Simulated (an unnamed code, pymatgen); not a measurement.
**Powder patterns of Ca2La with pymatgen**

Aim: the powder lines of Ca2La, from the structure by a short script. A made-up structure: cell and coordinates come from a PBE relaxation of a made-up starting structure.

Library: pymatgen 2026.9.24; kinematic powder neutron diffraction, constant wavelength, bound coherent scattering lengths of natural elements, Lorentz factor 1/(sin² θ cos θ), nuclear scattering alone.

## Run 1: neutrons of λ = 1.225 Å

run.py:

```python
from pymatgen.analysis.diffraction.neutron import NDCalculator
from pymatgen.core import Lattice, Structure

s = Structure.from_spacegroup(
    "P6/mmm", Lattice.hexagonal(6.16268, 3.65127),
    ["La", "Ca"],
    [[0, 0, 0],
     [2/3, 1/3, 0.5]], tol=1e-3)
print(s.composition.formula, "|", len(s), "sites | density %.3f g/cm^3" % s.density)
calc = NDCalculator(wavelength=1.225, debye_waller_factors={"La": 0.82, "Ca": 1.37})
pat = calc.get_pattern(s, two_theta_range=(5, 80))
print("2theta      d       I   hkl x multiplicity")
for tt, d, i, hkls in zip(pat.x, pat.d_hkls, pat.y, pat.hkls):
    if i >= 1:
        print("%7.3f %7.4f %7.2f  " % (tt, d, i) + " ".join("(" + " ".join(map(str, h["hkl"])) + ")x%d" % h["multiplicity"] for h in hkls))
```

```console
$ python run.py
```

```text
Ca2 La1 | 3 sites | density 3.029 g/cm^3
2theta      d       I   hkl x multiplicity
 13.180  5.3370   12.22  (1 0 -1 0)x6
 22.931  3.0813   96.82  (2 -1 -1 0)x6
 23.454  3.0135  100.00  (1 0 -1 1)x12
 26.539  2.6685    3.10  (2 0 -2 0)x6
 33.033  2.1545   49.48  (2 0 -2 1)x12
 35.352  2.0172    3.59  (3 -1 -2 0)x12
 39.206  1.8256   10.58  (0 0 0 2)x2
 40.277  1.7790   29.97  (3 0 -3 0)x6
 40.595  1.7657   64.40  (3 -1 -2 1)x24
 41.536  1.7274    2.67  (1 0 -1 2)x12
 45.905  1.5707   45.34  (2 -1 -1 2)x12
 46.851  1.5407   21.70  (4 -2 -2 0)x6
 47.970  1.5068    2.06  (2 0 -2 2)x12
 48.886  1.4802    1.99  (4 -1 -3 0)x12
 53.038  1.3718   36.63  (4 -1 -3 1)x24
 53.808  1.3536    3.37  (3 -1 -2 2)x24
 57.466  1.2741   27.90  (3 0 -3 2)x12
 58.516  1.2532   14.86  (4 0 -4 1)x12
 60.032  1.2244    1.40  (5 -2 -3 0)x12
 62.151  1.1866   13.08  (1 0 -1 3)x12
 62.692  1.1774   23.08  (4 -2 -2 2)x12
 63.460  1.1646   22.48  (5 -1 -4 0)x12
 63.690  1.1609   24.84  (5 -2 -3 1)x24
 64.378  1.1498    2.50  (4 -1 -3 2)x24
 67.163  1.1074   11.11  (2 0 -2 3)x12
 69.304  1.0772    1.12  (4 0 -4 2)x12
 71.996  1.0421   19.21  (3 -1 -2 3)x24
 73.215  1.0271    8.25  (6 -3 -3 0)x6
 73.430  1.0245    9.22  (5 0 -5 1)x12
 74.074  1.0169    2.02  (5 -2 -3 2)x24
 77.191  0.9819   29.50  (5 -1 -4 2)x24
 78.103  0.9722   16.26  (6 -2 -4 1)x24
```

It took 1.6 s on 4 threads of Arm Neoverse V1, with other jobs on the host, peak memory 0.18 GiB.

32 lines are printed; the strongest is 101 at 23.45° (d = 3.014 Å).

**Reading.** The cell of run 1 is hexagonal, P6/mmm. In the true structure no condition holds for general hkl: the lattice is primitive. The space group sets no further condition on zones or rows. Absences alone leave P3, P-3, P312, P321, P3m1, P31m, P-31m, P-3m1, P6, P-6, P6/m, P622, P6mm, P-6m2, P-62m and P6/mmm; intensities must choose among them. The listed lines don't settle it: they also obey conditions that the true group lacks (for one, hhl: l=2n), since the lines that break them are weak, overlapped or out of range. Groups such as P31c, P-31c, P6_3mc, P-62c, P6_3/mmc, P6_3, P6_3/m and P6_322, each with conditions of its own, can't be excluded from this list. pymatgen writes hexagonal indices with four numbers and prints one member of each family of equal d, which need not be the member that the centring allows; its multiplicities count absent members too.

[Logs are printed without paths, hosts, clocks, repeated set-up lines and the standing remarks that a program may print on its own settings, such as how far it seeks lower states.]

[A formula made up here can match a known compound.]
